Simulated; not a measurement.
## A breaking trace: S, between Cu (111) faces with pyramids

Aim: conductance and force as the electrodes are drawn apart.

Main program and level: unnamed code; DFT PBE, plane waves, PAW; relaxation of a junction, electrodes held but for their tips, in the first sound run; inputs show where later runs differ.

**1. The starting structure**

The cell holds 63 atoms: 62 Cu and 1 S. Its edges and angles: a = 7.700 Å, b = 7.700 Å, c = 23.119 Å, α = 90.0°, β = 90.0°, γ = 60.0°. Electrodes: Cu (111) 3x3 face with a four-atom pyramid; the apex atoms were set 4.550 Å apart. Regions: lower lead, 31 atoms (31 Cu); bridge, 1 atom (1 S); upper lead, 31 atoms (31 Cu). The structure is stacked along c, and the current runs across the ab planes.

**2. Relaxation of the scattering region, displacement 0 Å**

The bridge and the electrodes' tips relax, while 54 atoms stay at the lead's spacing, so that the ends still repeat as a lead.

The input, input.yaml:

```yaml
crystal:
  lattice:
    - [7.7003928471, 0.0, 0.0]
    - [3.8501964236, 6.6687358247, 0.0]
    - [0.0, 0.0, 23.1190238876]
  atoms:
    - { symbol: Cu, position: [0.722222222, 0.722222222, 0.0] }
    - { symbol: Cu, position: [0.722222222, 0.055555556, 0.0] }
    - { symbol: Cu, position: [0.722222222, 0.388888889, 0.0] }
    - { symbol: Cu, position: [0.055555556, 0.722222222, 0.0] }
    - { symbol: Cu, position: [0.055555556, 0.055555556, 0.0] }
    - { symbol: Cu, position: [0.055555556, 0.388888889, 0.0] }
    - { symbol: Cu, position: [0.388888889, 0.722222222, 0.0] }
    - { symbol: Cu, position: [0.388888889, 0.055555556, 0.0] }
    - { symbol: Cu, position: [0.388888889, 0.388888889, 0.0] }
    - { symbol: Cu, position: [0.833333333, 0.833333333, 0.090651815] }
    - { symbol: Cu, position: [0.833333333, 0.166666667, 0.090651815] }
    - { symbol: Cu, position: [0.833333333, 0.5, 0.090651815] }
    - { symbol: Cu, position: [0.166666667, 0.833333333, 0.090651815] }
    - { symbol: Cu, position: [0.166666667, 0.166666667, 0.090651815] }
    - { symbol: Cu, position: [0.166666667, 0.5, 0.090651815] }
    - { symbol: Cu, position: [0.5, 0.833333333, 0.090651815] }
    - { symbol: Cu, position: [0.5, 0.166666667, 0.090651815] }
    - { symbol: Cu, position: [0.5, 0.5, 0.090651815] }
    - { symbol: Cu, position: [0.944444444, 0.944444444, 0.18130363] }
    - { symbol: Cu, position: [0.944444444, 0.277777778, 0.18130363] }
    - { symbol: Cu, position: [0.944444444, 0.611111111, 0.18130363] }
    - { symbol: Cu, position: [0.277777778, 0.944444444, 0.18130363] }
    - { symbol: Cu, position: [0.277777778, 0.277777778, 0.18130363] }
    - { symbol: Cu, position: [0.277777778, 0.611111111, 0.18130363] }
    - { symbol: Cu, position: [0.611111111, 0.944444444, 0.18130363] }
    - { symbol: Cu, position: [0.611111111, 0.277777778, 0.18130363] }
    - { symbol: Cu, position: [0.611111111, 0.611111111, 0.18130363] }
    - { symbol: Cu, position: [0.388888889, 0.388888889, 0.271955445] }
    - { symbol: Cu, position: [0.722222222, 0.388888889, 0.271955445] }
    - { symbol: Cu, position: [0.388888889, 0.722222222, 0.271955445] }
    - { symbol: Cu, position: [0.5, 0.5, 0.356261633] }
    - { symbol: S, position: [0.5, 0.5, 0.454674092] }
    - { symbol: Cu, position: [0.5, 0.5, 0.553086552] }
    - { symbol: Cu, position: [0.611111111, 0.611111111, 0.63739274] }
    - { symbol: Cu, position: [0.277777778, 0.611111111, 0.63739274] }
    - { symbol: Cu, position: [0.611111111, 0.277777778, 0.63739274] }
    - { symbol: Cu, position: [0.388888889, 0.388888889, 0.728044555] }
    - { symbol: Cu, position: [0.388888889, 0.722222222, 0.728044555] }
    - { symbol: Cu, position: [0.388888889, 0.055555556, 0.728044555] }
    - { symbol: Cu, position: [0.722222222, 0.388888889, 0.728044555] }
    - { symbol: Cu, position: [0.722222222, 0.722222222, 0.728044555] }
    - { symbol: Cu, position: [0.722222222, 0.055555556, 0.728044555] }
    - { symbol: Cu, position: [0.055555556, 0.388888889, 0.728044555] }
    - { symbol: Cu, position: [0.055555556, 0.722222222, 0.728044555] }
    - { symbol: Cu, position: [0.055555556, 0.055555556, 0.728044555] }
    - { symbol: Cu, position: [0.5, 0.5, 0.81869637] }
    - { symbol: Cu, position: [0.5, 0.833333333, 0.81869637] }
    - { symbol: Cu, position: [0.5, 0.166666667, 0.81869637] }
    - { symbol: Cu, position: [0.833333333, 0.5, 0.81869637] }
    - { symbol: Cu, position: [0.833333333, 0.833333333, 0.81869637] }
    - { symbol: Cu, position: [0.833333333, 0.166666667, 0.81869637] }
    - { symbol: Cu, position: [0.166666667, 0.5, 0.81869637] }
    - { symbol: Cu, position: [0.166666667, 0.833333333, 0.81869637] }
    - { symbol: Cu, position: [0.166666667, 0.166666667, 0.81869637] }
    - { symbol: Cu, position: [0.611111111, 0.611111111, 0.909348185] }
    - { symbol: Cu, position: [0.611111111, 0.944444444, 0.909348185] }
    - { symbol: Cu, position: [0.611111111, 0.277777778, 0.909348185] }
    - { symbol: Cu, position: [0.944444444, 0.611111111, 0.909348185] }
    - { symbol: Cu, position: [0.944444444, 0.944444444, 0.909348185] }
    - { symbol: Cu, position: [0.944444444, 0.277777778, 0.909348185] }
    - { symbol: Cu, position: [0.277777778, 0.611111111, 0.909348185] }
    - { symbol: Cu, position: [0.277777778, 0.944444444, 0.909348185] }
    - { symbol: Cu, position: [0.277777778, 0.277777778, 0.909348185] }
kpoints:
  mp_grid: { grid: [2, 2, 1] }
scf:
  occupations: { method: fermi_dirac, width: 0.1 }
hamiltonian:
  xc: pbe
relax:
  constraints:
    - { sites: [0, 1, 2, 3, 4, 5, 6, 7, 8, 9, 10, 11, 12, 13, 14, 15, 16, 17, 18, 19, 20, 21, 22, 23, 24, 25, 26, 36, 37, 38, 39, 40, 41, 42, 43, 44, 45, 46, 47, 48, 49, 50, 51, 52, 53, 54, 55, 56, 57, 58, 59, 60, 61, 62] }
  f_tol: 0.05
  max_steps: 45
```

Run with:

```console
$ dft run input.yaml --threads 16 --pin off --max-ram 61440MiB --backend cuda --events-out ev --progress --plain --runs-dir out --max-vram 78GiB
```

The runs that follow: transmission, displacement 0 Å; relaxing the junction, displacement 0.4 Å; transmission between the leads, displacement 0.4 Å; relaxation of the scattering region, displacement 0.8 Å; transmission between the leads, displacement 0.8 Å; relaxation of the scattering region, displacement 1.2 Å; transmission, displacement 1.2 Å; relaxation of the scattering region, displacement 1.7 Å; comparing the runs; transmission between the leads, displacement 1.7 Å; side by side.

Before running: what should come out for the conductance at 0 Å; conductance at 1.7 Å; and largest mean force between two steps, from the relaxed energies?

Along the trace the conductance goes from 0.718 G₀ to 0.170 G₀. The mean force, from the relaxations' energies at zero smearing, peaks at 2.43 nN between 0.4 and 0.8 Å and falls to 0.67 nN by the last step, so the contact gives way after its peak, while a good part of the conductance remains. From the first step to the last, the distance that grows most is that between a tip atom and the electrode behind it, from 2.55 to 4.52 Å. Only 9 atoms are free, and every relaxation keeps 6 symmetry operations or more, which bars some slips and sideways moves.

| Quantity | Value |
| --- | --- |
| conductance at 0 Å | 0.718 G₀ |
| conductance at 0.4 Å | 0.687 G₀ |
| conductance at 0.8 Å | 0.653 G₀ |
| conductance at 1.2 Å | 0.446 G₀ |
| conductance at 1.7 Å | 0.170 G₀ |
| largest mean force between two steps, from the relaxed energies | 2.43 nN |

On the relaxations' thin mesh such forces are good to some tenths of a nN. Each step is relaxed from the one before without thermal motion; a real trace also samples thermal rearrangements. Transport is coherent and elastic here: the atoms are frozen, so scattering by vibrations plays no part. In 5 runs the program finds the step of the lead's Hamiltonian too large, so longer leads may change the transmission. One term of the program's error estimate for a conductance, of a junction or of the perfect wire, reaches 223 % in this session.

Measured cost of this study's runs, whether or not they are used above (PBE, Cu62S, 63 atoms, cutoff 420 eV), all on 1 × NVIDIA GB200 (shared by up to 2 runs) with 16 threads of Arm Neoverse V2, shared host:

| run | k-mesh | runs | wall time |
| --- | --- | --- | --- |
| relaxation of atoms | 2×2×1 | 5 | 3.8 to 12 s each |
| SCF and transmission | 4×4×1 | 5 | 34 s to 2.3 min each |

[Logs are printed without paths, hosts, clocks, repeated set-up lines and the standing remarks that a program may print on its own settings, such as how far it seeks lower states.]

[Hosts, paths, dates, database ids (printed as entryN), source tags and the programs' standing remarks are cut or masked in the printed files.]
